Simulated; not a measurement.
# 1T-NiO2 monolayer in a perpendicular field, part 3 of 3

Wanted: the out-of-plane response of the 1T-NiO2 monolayer. A positive field points along +c.

Plane-wave DFT, PBE-D3(BJ), built-in PAW.

So far. Step 8 (Atoms held, field 0.35 V/Å): The dipole is 0.0404 e·Å, and the gap 1.315 eV. Step 9 (Response, atoms held): The induced dipole is that of a conductor 3.06 Å thick.

### 10. Field on, atoms free, field 0.1 V/Å

This step: plane-wave DFT, PBE-D3(BJ), built-in PAW.

Now the atoms may follow the field. A weak field makes forces of meV/Å to tens of meV/Å, so the force tolerance is set well below the usual one.

The input, input.yaml:

```yaml
crystal:
  lattice:
    - [2.8104628718, 0.0, 0.0]
    - [-1.4052314359, 2.4339322434, 0.0]
    - [0.0, 0.0, 19.8920497574]
  atoms:
    - { symbol: O, position: [0.6666666667, 0.3333333333, 0.4524420615] }
    - { symbol: Ni, position: [0.0, 0.0, 0.5] }
    - { symbol: O, position: [0.3333333333, 0.6666666667, 0.5475579385] }
kpoints:
  mp_grid: { grid: [12, 12, 1] }
hamiltonian:
  xc: pbe
  dispersion: d3bj
scf:
  occupations: { method: fermi_dirac, width: 0.05 }
  convergence: { dr2_threshold: 1.0e-10 }
efield:
  axis: 3
  dipole_correction: true
  ramp_position: 0.9176
  ramp_width: 0.1649
  amplitude: 0.1
relax:
  f_tol: 0.001
  max_steps: 60
output:
  write_potential: true
  write_density: true
  volumetric_format: npy
```

Started as:

```
> dft run input.yaml --threads 2 --pin off --max-ram 3072MiB --backend cpu --events-out ev --progress --plain --runs-dir out
```

Numbers of over 12 decimals in the logs are rounded to 6 here.

Log:

```text
[...]
Crystal: 3 atoms, lattice volume = 136.071 Å³
Basis set: ecut = 420 eV, 2707 PW (Γ), exchange–correlation on 40×40×270 points (8 copies of the dense FFT grid, shifted against one another)
Bands: 19, of which v1, the nominal top of the filled ones, is band 15 counted from 1 (14 counted from 0)
Symmetry: 6 space group operations
k-points: 19 of 144 (time reversal used)
[...]
SCF iter   1: F=—  HF=-6973.557346 eV  |F-HF|=—  |Δ(HF+E_count)|=         —  Δρ=1.09e-1  dr2=1.13e1  ethr=3.10e-3  p=0.014 e·Å  D=1.82e-2 V/Å  ΔV_dip=-0.36 eV  dr2_dipole=3.07e-5  V_vac-E_F(+/−)=8.60/7.37 eV  ⟨swp⟩=7.5  Hψ=2010  notcnv=0
[...]
SCF iter  15: F=-6972.073752 eV  HF=-6972.073752 eV  |F-HF|=2.73e-12  |Δ(HF+E_count)|=  2.46e-11  Δρ=7.58e-8  dr2=8.42e-12  ethr=1.00e-12  p=0.012 e·Å  D=1.54e-2 V/Å  ΔV_dip=-0.31 eV  dr2_dipole=5.61e-13  V_vac-E_F(+/−)=8.05/6.77 eV  ⟨swp⟩=7.6  Hψ=1947  notcnv=0
SCF 1 converged in 15 iterations: F = -6972.073752 eV  dr2 = 8.42e-12
[...]
relax step   1: F+E_penalty+E_count = -6972.07375190 eV  Δ(F+E_penalty+E_count) = +0.000e0 eV  max|allowed force component| = 1.942e-2 eV/Å  Δτ_max = 0.0000 Å  (15 SCF iters, accepted)
[...]
SCF iter   7: F=-6972.073756 eV  HF=-6972.073756 eV  |F-HF|=9.37e-11  |Δ(HF+E_count)|=   4.75e-9  Δρ=3.83e-7  dr2=3.86e-11  ethr=1.00e-12  p=0.012 e·Å  D=1.54e-2 V/Å  ΔV_dip=-0.31 eV  dr2_dipole=8.50e-13  V_vac-E_F(+/−)=8.05/6.77 eV  ⟨swp⟩=8.2  Hψ=2220  notcnv=0
SCF 2 converged in 7 iterations: F = -6972.073756 eV  dr2 = 3.86e-11
relax step   2: F+E_penalty+E_count = -6972.07375626 eV  Δ(F+E_penalty+E_count) = -4.354e-6 eV  max|allowed force component| = 1.072e-2 eV/Å  Δτ_max = 0.0002 Å  (7 SCF iters, accepted)
SCF iter   1: F=—  HF=-6972.073784 eV  |F-HF|=—  |Δ(HF+E_count)|=         —  Δρ=5.91e-5  dr2=1.37e-6  ethr=4.52e-8  p=0.012 e·Å  D=1.54e-2 V/Å  ΔV_dip=-0.31 eV  dr2_dipole=9.56e-9  V_vac-E_F(+/−)=8.05/6.77 eV  ⟨swp⟩=2.1  Hψ=845  notcnv=0
[...]
SCF iter   7: F=-6972.073758 eV  HF=-6972.073758 eV  |F-HF|=1.50e-10  |Δ(HF+E_count)|=   7.45e-9  Δρ=4.83e-7  dr2=6.35e-11  ethr=1.00e-12  p=0.012 e·Å  D=1.55e-2 V/Å  ΔV_dip=-0.31 eV  dr2_dipole=1.26e-12  V_vac-E_F(+/−)=8.05/6.77 eV  ⟨swp⟩=6.8  Hψ=2382  notcnv=0
SCF 3 converged in 7 iterations: F = -6972.073758 eV  dr2 = 6.35e-11
relax step   3: F+E_penalty+E_count = -6972.07375816 eV  Δ(F+E_penalty+E_count) = -1.908e-6 eV  max|allowed force component| = 2.367e-5 eV/Å  Δτ_max = 0.0002 Å  (7 SCF iters, accepted)
[...]
the band table was solved once a step of the walk had ended and its energy, with any forces and stress, was formed, with the checks that follow a solve (2429 applications of the Hamiltonian). They found nothing against the state; the energy, forces and stress were not computed again (output.eigenvalues in the input reference)
[...]
SCF converged after 7 iterations
Free energy (F): -6972.073758 eV
[...]
Internal energy: -6972.073758 eV  (E = F + TS)
E sigma→0 (E₀):  -6972.073758 eV
Entropy (-TS):   -0.000000 eV (-0.000 meV/atom)
Fermi energy:    -3.939865 eV
Dipole field:    D = 0.015519 V/Å  (p = 0.011670 e·Å, saw-weighted, corrected)
Work function:   not extracted (applied field tilts the vacuum); planar V_es + V_field profile in the machine report
[...]
--- Forces (eV/Å), atoms counted from 1 ---
  atom   1  O      0.00000000     0.00000000    -0.00002752
  atom   2  Ni     0.00000000     0.00000000     0.00001128
  atom   3  O      0.00000000     0.00000000    -0.00002094
  max |Σ_I F_I| component: 3.72e-5 eV/Å
--- Band table (eV; the first three rows and the last of 19) ---
  k-point 0: bands = [... 11 lower, -5.8060, -5.5001, -5.5001, -4.6949, -2.1926, -2.1926, 2.6033, 3.1812]
  k-point 1: bands = [... 11 lower, -5.6871, -5.6076, -5.3674, -4.6274, -2.4222, -2.2444, 2.8191, 3.3695]
  k-point 2: bands = [... 11 lower, -5.8198, -5.3098, -5.2093, -4.6292, -2.9440, -2.3503, 3.4059, 3.9103]
  k-point 18: bands = [... 11 lower, -7.2092, -6.2212, -5.2184, -5.2109, -2.9392, -2.9360, 9.8194, 9.9351]
--- Relaxed structure (3 steps of the walk, 3 accepted, 0 SCFs on fresh bases) ---
  F+E_penalty+E_count = -6972.07375816 eV   max|allowed force component| = 2.367e-5 eV/Å
  atoms:
    - { symbol: O, position: [0.666667, 0.333333, 0.452438] }
    - { symbol: Ni, position: [0, 0, 0.500021] }
    - { symbol: O, position: [0.333333, 0.666667, 0.547542] }
```

It took 15 s on 2 threads of Arm Neoverse N1, shared host; peak memory 0.34 GiB.

Hardly anything moved in the relaxation; the energy changed by under 0.2 meV an atom.

This step gave:

```yaml
dipole_along_the_normal: 0.01167 e·Å
```

The relaxation took 3 steps and lowered the energy by 6.3e-6 eV; the largest force on the free atoms ends at 2.4e-5 eV/Å.

The dipole is 0.0117 e·Å, and the gap on the mesh 1.320 eV.

### 11. Field on, atoms free, field -0.1 V/Å

The opposite sign, again from the field-free geometry; the difference of the two cancels what relaxes without a field.

Changes to input.yaml since step 10:

```diff
@@ -22,3 +22,3 @@
   ramp_width: 0.1649
-  amplitude: 0.1
+  amplitude: -0.1
 relax:
```

Log:

```text
[...]
Crystal: 3 atoms, lattice volume = 136.071 Å³
Basis set: ecut = 420 eV, 2707 PW (Γ), exchange–correlation on 40×40×270 points (8 copies of the dense FFT grid, shifted against one another)
Bands: 19, of which v1, the nominal top of the filled ones, is band 15 counted from 1 (14 counted from 0)
Symmetry: 6 space group operations
k-points: 19 of 144 (time reversal used)
[...]
k-point 18: bands = [... 11 lower, -7.2091, -6.2210, -5.2183, -5.2108, -2.9391, -2.9358, 9.8195, 9.9353]
--- Relaxed structure (3 steps of the walk, 3 accepted, 0 SCFs on fresh bases) ---
  F+E_penalty+E_count = -6972.07375815 eV   max|allowed force component| = 2.278e-5 eV/Å
  atoms:
    - { symbol: O, position: [0.666667, 0.333333, 0.452458] }
    - { symbol: Ni, position: [0, 0, 0.499979] }
    - { symbol: O, position: [0.333333, 0.666667, 0.547562] }
[key lines of the parts left out:]
SCF converged after 7 iterations
Free energy (F): -6972.073758 eV
Fermi energy:    -3.939696 eV
Dipole field:    D = -0.015518 V/Å  (p = -0.011669 e·Å, saw-weighted, corrected)
```

It took 15 s on 2 threads; peak memory 0.34 GiB.

Hardly anything moved in the relaxation; the energy changed by under 0.2 meV an atom.

This step gave:

| Item | Value |
| --- | --- |
| dipole along the normal | -0.01167 e·Å |

The relaxation took 3 steps and lowered the energy by 6.3e-6 eV; the largest force on the free atoms ends at 2.3e-5 eV/Å.

The dipole is -0.0117 e·Å, and the gap on the mesh 1.320 eV.

### 12. Response, atoms relaxed

This step: plane-wave DFT, PBE-D3(BJ), built-in PAW; response to a field along the normal, atoms relaxed.

The same analysis on the two relaxed runs holds the ionic part too; their mesh is coarser, so small differences from the held value can come from that.

Numbers from this step:

```
equivalent conductor thickness p/(ε₀AE) : 3.087 Å
```

Table of dipole of the cell by applied field:

| applied field (V/Å) | dipole of the cell (e·Å) |
| --- | --- |
| -0.1000 | -0.0117 |
| 0.1000 | 0.0117 |

Local field over the applied field, running mean. From the potentials at -0.1 and 0.1 V/Å; running mean over 2.5 Å. Local field over applied field against z:

z (Å), local field over applied field and a bar from the least value:
```
     4.13      1.000 ##############################
     4.57      1.000 ##############################
     4.86      1.000 ##############################
     5.30      0.999 ##############################
     5.75      0.996 ##############################
     6.19      0.989 ##############################
     6.48      0.977 #############################
     6.93      0.935 ############################
     7.37      0.843 #########################
     7.81      0.746 #####################
     8.10      0.673 ###################
     8.55      0.471 ############
     8.99      0.247 ####
     9.28      0.143 #
     9.72      0.117 
    10.17      0.117 
    10.61      0.143 #
    10.90      0.247 ####
    11.35      0.471 ############
    11.79      0.673 ###################
    12.08      0.746 #####################
    12.52      0.843 #########################
    12.97      0.935 ############################
    13.41      0.977 #############################
    13.70      0.989 ##############################
    14.15      0.996 ##############################
    14.59      0.999 ##############################
    15.03      1.000 ##############################
    15.32      1.000 ##############################
    15.77      1.000 ##############################
```

Electrons, planar mean, per unit field. The induced electron density by z:

```csv
z (Å),induced electron density (e/Å³ per V/Å)
4.13,-2.2e-6
4.57,3.1e-6
4.86,3.8e-6
5.30,9.1e-7
5.75,1.6e-5
6.19,3.8e-5
6.48,8.5e-5
6.93,2.7e-4
7.37,7.7e-4
7.81,0.00207
8.10,0.00365
8.55,0.00619
8.99,0.00103
9.28,-0.00751
9.72,-0.0333
10.17,0.0333
10.61,0.00751
10.90,-0.00103
11.35,-0.00619
11.79,-0.00365
12.08,-0.00207
12.52,-7.7e-4
12.97,-2.7e-4
13.41,-8.5e-5
13.70,-3.8e-5
14.15,-1.6e-5
14.59,-9.1e-7
15.03,-3.8e-6
15.32,-3.1e-6
15.77,2.2e-6
```

The induced dipole is that of a conductor 3.09 Å thick.

### 13. Varying the input

This step: plane-wave DFT, PBE-D3(BJ), built-in PAW.

An input spoilt on purpose, to show how the run answers: it repeats the earlier run at 0.1 V/Å with efield.amplitude from 0.1 to 3.0, and scf.max_iter set to 60.

input.yaml, the sections that differ from step 11:

```yaml
kpoints:
  mp_grid: { grid: [18, 18, 1] }
  band_path:
    path: [[0, 0, 0], [0.5, 0, 0], [0.33333333, 0.33333333, 0], [0, 0, 0]]
    npoints: 16
scf:
  occupations: { method: fermi_dirac, width: 0.05 }
  convergence: { dr2_threshold: 1.0e-10 }
  max_iter: 60
efield:
  axis: 3
  dipole_correction: true
  ramp_position: 0.9176
  ramp_width: 0.1649
  amplitude: 3.0
# crystal, hamiltonian, output: as in step 11
# relax: removed
```

Log:

```text
[...]
Crystal: 3 atoms, lattice volume = 136.071 Å³
Basis set: ecut = 420 eV, 2707 PW (Γ)
Bands: 19, of which v1, the nominal top of the filled ones, is band 15 counted from 1 (14 counted from 0)
Symmetry: 6 space group operations
k-points: 37 of 324 (time reversal used)
[...]
SCF iter   1: F=—  HF=-6974.066115 eV  |F-HF|=—  |Δ(HF+E_count)|=         —  Δρ=1.00e-1  dr2=9.64e0  ethr=3.10e-3  p=0.538 e·Å  D=7.16e-1 V/Å  ΔV_dip=-14.24 eV  dr2_dipole=1.56e-1  V_vac-E_F(+/−)=25.85/5.25 eV  ⟨swp⟩=10.7  Hψ=5311  notcnv=0
[...]
SCF iter  16: F=-6972.596484 eV  HF=-6972.596484 eV  |F-HF|=1.09e-11  |Δ(HF+E_count)|=  2.36e-11  Δρ=7.36e-8  dr2=4.20e-12  ethr=1.00e-12  p=0.353 e·Å  D=4.69e-1 V/Å  ΔV_dip=-9.32 eV  dr2_dipole=3.00e-17  V_vac-E_F(+/−)=25.81/0.94 eV  ⟨swp⟩=4.5  Hψ=2427  notcnv=0
WARN: efield: at this solve's end the planar-averaged density reaches 3.31e-4 e/Å³ inside the ramp window [0.8673, 0.3091] (bound 1e-5 e/Å³), and -1.88e-5 e/Å³ on another of its planes; the window's nearer edge stands 2.85 Å from this solve's nearest atom along the axis. Its free energy, forces, stress, dipole, levels and responses can be off, and this figure does not tell by how much. The cell may have no vacuum along `efield.axis`. A short vacuum, a low `basis.ecutwfc` or `basis.ecutrho_ratio` and negative occupations (`scf.occupations.method`) can put density there. See the manual's quickstart, § The vacuum guard
SCF 1 converged in 16 iterations: F = -6972.596484 eV  dr2 = 4.20e-12
[...]
SCF converged after 16 iterations
Free energy (F): -6972.596484 eV
[...]
Internal energy: -6972.596483 eV  (E = F + TS)
E sigma→0 (E₀):  -6972.596484 eV
Entropy (-TS):   -0.000001 eV (-0.000 meV/atom)
Fermi energy:    -4.148815 eV
Dipole field:    D = 0.468773 V/Å  (p = 0.352507 e·Å, saw-weighted, corrected)
Work function:   not extracted (applied field tilts the vacuum); planar V_es + V_field profile in the machine report
[...]
Vacuum region:   at the solve's end the planar-averaged density reaches 3.31e-4 e/Å³ inside the ramp window [0.8673, 0.3091] (bound 1e-5 e/Å³), and -1.88e-5 e/Å³ on another of its planes
[...]
--- Band table (eV; the first three rows and the last of 37) ---
  k-point 0: bands = [... 11 lower, -6.0993, -5.7369, -5.7369, -4.8855, -2.4193, -2.4193, -1.3665, 3.0040]
  k-point 1: bands = [... 11 lower, -6.0277, -5.8088, -5.6677, -4.8477, -2.5269, -2.4434, -1.2860, 3.1101]
  k-point 2: bands = [... 11 lower, -5.9819, -5.7956, -5.5349, -4.7997, -2.8133, -2.5052, -1.0508, 3.4086]
  k-point 36: bands = [... 11 lower, -7.4256, -6.4388, -5.5140, -5.3623, -3.1752, -3.1519, 6.5590, 6.6254]
```

Run time: 25 s. Hardware: 2 threads; peak memory 0.37 GiB.

```
                               quantity  this run  earlier run  difference
          dipole along the normal (e·Å)    0.3525      0.01155        0.34
                gap along the path (eV)     1.271        1.316      -0.045
smallest direct gap along the path (eV)     1.467        1.517      -0.050
```

The applied field differs between the two, so the dipoles differ in any case.

Besides the dipole, what moves beyond 0.01 in its unit (for the dipole 0.5 % and 5e-5 e·Å): smallest direct gap along the path (-0.0503 eV) and gap along the path (-0.0447 eV).

In so strong a field the program warns of density in the ramp of the sawtooth; these numbers are not the system's.

### 14. The same run with other settings

Another changed input: it repeats the earlier run at 0.1 V/Å with accuracy to low.

Changes to input.yaml since step 13:

```diff
@@ -20,3 +20,2 @@
   convergence: { dr2_threshold: 1.0e-10 }
-  max_iter: 60
 efield:
@@ -26,3 +25,3 @@
   ramp_width: 0.1649
-  amplitude: 3.0
+  amplitude: 0.1
 output:
@@ -31 +30,2 @@
   volumetric_format: npy
+accuracy: low
```

Log:

```text
[...]
Crystal: 3 atoms, lattice volume = 136.071 Å³
Basis set: ecut = 420 eV, 2707 PW (Γ)
Bands: 19, of which v1, the nominal top of the filled ones, is band 15 counted from 1 (14 counted from 0)
Symmetry: 6 space group operations
k-points: 37 of 324 (time reversal used)
[...]
SCF iter   1: F=—  HF=-6973.556536 eV  |F-HF|=—  |Δ(HF+E_count)|=         —  Δρ=1.09e-1  dr2=1.13e1  ethr=3.10e-3  p=0.014 e·Å  D=1.82e-2 V/Å  ΔV_dip=-0.36 eV  dr2_dipole=3.09e-5  V_vac-E_F(+/−)=8.60/7.37 eV  ⟨swp⟩=7.5  Hψ=3925  notcnv=0
[...]
SCF iter  13: F=-6972.073718 eV  HF=-6972.073718 eV  |F-HF|=1.46e-11  |Δ(HF+E_count)|=  6.46e-11  Δρ=9.88e-8  dr2=9.49e-12  ethr=1.00e-12  p=0.012 e·Å  D=1.54e-2 V/Å  ΔV_dip=-0.31 eV  dr2_dipole=1.17e-15  V_vac-E_F(+/−)=8.05/6.77 eV  ⟨swp⟩=3.6  Hψ=2527  notcnv=0
SCF 1 converged in 13 iterations: F = -6972.073718 eV  dr2 = 9.49e-12
[...]
SCF converged after 13 iterations
Free energy (F): -6972.073718 eV
[...]
Internal energy: -6972.073717 eV  (E = F + TS)
E sigma→0 (E₀):  -6972.073717 eV
Entropy (-TS):   -0.000000 eV (-0.000 meV/atom)
Fermi energy:    -3.938913 eV
Dipole field:    D = 0.015361 V/Å  (p = 0.011551 e·Å, saw-weighted, corrected)
Work function:   not extracted (applied field tilts the vacuum); planar V_es + V_field profile in the machine report
[...]
--- Band table (eV; the first three rows and the last of 37) ---
  k-point 0: bands = [... 11 lower, -5.8060, -5.5000, -5.5000, -4.6954, -2.1930, -2.1930, 2.6021, 3.1754]
  k-point 1: bands = [... 11 lower, -5.7316, -5.5783, -5.4321, -4.6563, -2.2986, -2.2172, 2.6995, 3.2606]
  k-point 2: bands = [... 11 lower, -5.7323, -5.5227, -5.3014, -4.6095, -2.5818, -2.2791, 2.9760, 3.5110]
  k-point 36: bands = [... 11 lower, -7.2093, -6.2211, -5.2173, -5.2122, -2.9383, -2.9375, 9.8185, 9.9371]
```

The job ended after 20 s (2 threads; peak memory 0.37 GiB; 40 s of CPU time).

```
                               quantity  this run  earlier run  difference
          dipole along the normal (e·Å)   0.01155      0.01155           0
                gap along the path (eV)     1.316        1.316           0
smallest direct gap along the path (eV)     1.517        1.517           0
```

Nothing in the table moves by 0.01 in its unit (for the dipole 0.5 % and 5e-5 e·Å).

The change did no harm here.

### 15. Outcome

| Property | Result |
| --- | --- |
| gap without field | 1.32 eV |
| ionisation energy, upper face | 8.11 eV |
| electron affinity, upper face | 6.79 eV |
| equivalent conductor thickness, atoms held | 3.06 Å |
| equivalent conductor thickness, atoms relaxed | 3.09 Å |

The induced dipole equals that of a perfect conductor 3.06 Å thick, while the outer atoms lie 1.89 Å apart; an out-of-plane ε follows only once a thickness t is chosen, by 1 − 1/ε = 3.06 Å / t. The gap stays within 0.01 eV of 1.32 eV over the fields run, up to 0.35 V/Å in size. Letting the atoms follow the field adds 0.03 Å to the equivalent conductor thickness: the ionic part of the response. Semilocal functionals give gaps that are too small, and excitons are not included. The main runs have no spin polarisation; a magnetic state could lie lower and would change these results.

[Logs are printed without paths, hosts, clocks, repeated set-up lines and the standing remarks that a program may print on its own settings, such as how far it seeks lower states.]

[Hosts, paths, dates, database ids (printed as entryN), source tags and the programs' standing remarks are cut or masked in the printed files.]

[Maps of the electrostatic potential energy from the program leave out the sawtooth potential of an applied field or a dipole correction, so their vacuum need not be flat; planar profiles and work functions include it.]
